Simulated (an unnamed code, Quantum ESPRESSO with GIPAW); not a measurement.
# A simulated 17O 3Q-MAS spectrum of Al4B8Li6O21

The model is an aluminoborate glass of 39 atoms, Al4B8Li6O21, relaxed by DFT; shifts by GIPAW (PBE, against liquid water), field gradients by PAW. The triple-quantum MAS spectrum is simulated at 11.7 T (67.6 MHz, spin 5/2), sheared, with both axes in ppm so that δ_F1 = δ_iso − (10/17) δ_QIS and the centre of gravity δ_F2 = δ_iso + δ_QIS.

| ridge | atoms | δ_F1 (ppm) | δ_F2 (ppm) |
| --- | --- | --- | --- |
| 1 | 1 | 139.95 | 36.77 |
| 2 | 1 | 137.40 | 36.64 |
| 3 | 1 | 130.32 | 18.50 |
| 4 | 1 | 129.55 | 40.21 |
| 5 | 1 | 125.43 | 93.89 |
| 6 | 1 | 108.61 | 7.38 |
| 7 | 1 | 105.44 | 42.77 |
| 8 | 1 | 105.23 | 46.79 |
| 9 | 1 | 93.69 | 18.93 |
| 10 | 1 | 92.77 | 18.60 |
| 11 | 1 | 91.24 | 54.71 |
| 12 | 1 | 90.27 | 28.88 |
| 13 | 1 | 90.15 | 23.36 |
| 14 | 1 | 87.04 | 17.58 |
| 15 | 1 | 82.41 | 40.92 |
| 16 | 1 | 77.65 | 21.34 |
| 17 | 1 | 76.82 | 38.86 |
| 18 | 1 | 67.97 | 42.45 |
| 19 | 1 | 66.44 | 31.50 |
| 20 | 1 | 64.36 | 16.22 |
| 21 | 1 | 28.72 | 3.49 |

**Question.** Find δ_iso and P_Q for each ridge.

δ_iso = (17 δ_F1 + 10 δ_F2) / 27 and δ_QIS = (17/27)(δ_F2 − δ_F1) = −6000 (P_Q/ν0)² ppm, with P_Q = |C_Q| (1 + η²/3)^½.

| ridge | δ_iso (ppm) | P_Q (MHz) | surroundings in the model | mean bond (Å) | bridge angle (°) |
| --- | --- | --- | --- | --- | --- |
| 1 | 101.7 | 7.03 | bridging B-O-B | 1.372 | 150 |
| 2 | 100.1 | 6.95 | bridging B-O-B | 1.377 | 140 |
| 3 | 88.9 | 7.32 | bridging B-O-B | 1.424 | 137 |
| 4 | 96.5 | 6.54 | bridging B-O-B | 1.406 | 132 |
| 5 | 113.7 | 3.89 | non-bridging B-O | 1.321 | - |
| 6 | 71.1 | 6.96 | bridging B-O-B | 1.445 | 126 |
| 7 | 82.2 | 5.48 | bridging Al-O-B | 1.541 | 152 |
| 8 | 83.6 | 5.29 | bridging Al-O-B | 1.588 | 140 |
| 9 | 66.0 | 5.98 | bridging Al-O-B | 1.593 | 128 |
| 10 | 65.3 | 5.96 | bridging Al-O-B | 1.580 | 118 |
| 11 | 77.7 | 4.18 | non-bridging B-O | 1.357 | - |
| 12 | 67.5 | 5.42 | bridging Al-O-B | 1.632 | 142 |
| 13 | 65.4 | 5.66 | bridging Al-O-B | 1.573 | 121 |
| 14 | 61.3 | 5.77 | bridging Al-O-B | 1.576 | 119 |
| 15 | 67.0 | 4.46 | O on 3 (AlAlB) | 1.755 | - |
| 16 | 56.8 | 5.19 | bridging Al-O-B | 1.558 | 159 |
| 17 | 62.8 | 4.26 | bridging Al-O-B | 1.588 | 118 |
| 18 | 58.5 | 3.50 | bridging Al-O-B | 1.660 | 95 |
| 19 | 53.5 | 4.09 | bridging Al-O-B | 1.637 | 119 |
| 20 | 46.5 | 4.80 | bridging Al-O-B | 1.605 | 120 |
| 21 | 19.4 | 3.48 | O on 3 (AlAlAl) | 1.801 | - |

The last columns come from the model and can't be read from the spectrum alone. By surroundings the 17O shifts are non-bridging B-O: 77.7 to 113.7; bridging B-O-B: 71.1 to 101.7; O on 3 (AlAlB): 67.0; bridging Al-O-B: 46.5 to 83.6; O on 3 (AlAlAl): 19.4 ppm. A cell this small, quenched at 100 K/ps, samples local units but gives no reliable shares of them. In tests on four oxide crystals this set-up gave field gradients 4 to 9 % above those of a second PAW code at oxygen, and 6 % below at Al in corundum. The k mesh (2×2×2, shifted) is coarse and was not converged for this cell. The reference line of 17O has a scatter of 5.0 ppm.

Measured cost of this study's runs, whether or not they are used above (PBE, Li6Al4B8O21, 39 atoms, k-mesh 2×2×2), on shared hosts:

| program | run | cutoff | hardware | wall time |
| --- | --- | --- | --- | --- |
| unnamed code | SCF and fields at the nuclei | 420 eV | 4 threads of Arm Neoverse V1 | 17 s |

Each time is that of one step. Some steps read the files of earlier runs, which need not all be listed here.

[Hosts, paths, dates, database ids (printed as entryN), source tags and the programs' standing remarks are cut or masked in the printed files.]

[Where a shifted k mesh is named, it is that of the shielding runs; field gradients and relaxations by the unnamed code can have run on the unshifted mesh.]

[This study's Quantum ESPRESSO runs used a patched development version (8.0dev).]
